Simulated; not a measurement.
## Ga1-xAlxN: energy of mixing

What does it cost to mix the two end members?

Calculated with an electronic-structure code, PBEsol, PAW files of the set soft_1, cutoff 600 eV, Fermi–Dirac smearing 0.02 eV, k-mesh 5×5×5, no spin polarisation, no spin-orbit coupling.

Each composition is one ordered cell of the wurtzite structure with 8 sites to fill (x is the share of Al on the Ga sites), chosen so that its near-neighbour pairs are as close to random as the cell allows, with cell and atoms relaxed. The cell at x = 0.125: a = 6.3462 Å, b = 6.3462 Å, c = 5.1643 Å, α = 90.00°, β = 90.00°, γ = 120.00°.

```csv
x,formula,space group,mixing energy for each mixed site (meV)
0,GaN,P6_3mc,0.0
0.125,AlGa7N8,P3m1,4.0
0.375,Al3Ga5N8,Cm,8.8
0.5,AlGaN2,Cc,8.6
0.625,Al5Ga3N8,Cm,9.1
0.75,Al3GaN4,Cmc2_1,6.9
0.875,Al7GaN8,P3m1,4.5
1,AlN,P6_3mc,0.0
```

**Question.** Fit the trend and give the value at x = 0.25, a row left out above.

The law is y = (1 − x) y0 + x y1 − b x(1 − x). With w = x(1 − x) and δ the distance of each inner row from the straight line, b = −Σδw/Σw².

```
    x       w    δ
0.125  0.1094  4.0
0.375  0.2344  8.8
  0.5  0.2500  8.6
0.625  0.2344  9.1
 0.75  0.1875  6.9
0.875  0.1094  4.5
```

Σδw = 8.569 and Σw² = 0.2314, so b = −37 meV. At x = 0.25 the law gives 6.9 meV. The run itself gives 6.5 meV, so the estimate misses by 0.4 meV; the fitted rows themselves lie up to 0.7 meV off the law.

The interaction parameter of a regular solution is Ω = −b = 37 meV for each mixed site. It is positive, and Ω/2k_B = 215 K is the top of the miscibility gap in that model, a rough figure that leaves out vibrations, ordering and substrate strain.

One small ordered cell stands for each composition, so a random alloy may differ.

Wall times in the study that this comes from, which may hold more runs than are used here (cell relaxation and bands, PBEsol, 16 atoms, k-mesh 5×5×5, cutoff 600 eV), on shared hosts:

| formula | hardware | wall time |
| --- | --- | --- |
| GaN | 4 threads of Arm Neoverse V1 | 71 s |
| AlGa7N8 | 4 threads of Arm Neoverse V1 | 97 s |
| AlGa3N4 | 4 threads of AMD EPYC 7B13 (Zen 3) | 99 s |
| Al3Ga5N8 | 4 threads of Arm Neoverse V1 | 2.9 min |
| AlGaN2 | 4 threads of Intel Xeon Platinum 8581C at 2.10GHz (Emerald Rapids) | 67 s |
| Al5Ga3N8 | 4 threads of AMD EPYC 9B14 (Zen 4) | 69 s |
| Al3GaN4 | 4 threads of Arm Neoverse V1 | 83 s |
| Al7GaN8 | 4 threads of Arm Neoverse V2 | 44 s |
| AlN | 4 threads of Arm Neoverse V2 | 24 s |

[Logs are printed without paths, hosts, clocks, repeated set-up lines and the standing remarks that a program may print on its own settings, such as how far it seeks lower states.]
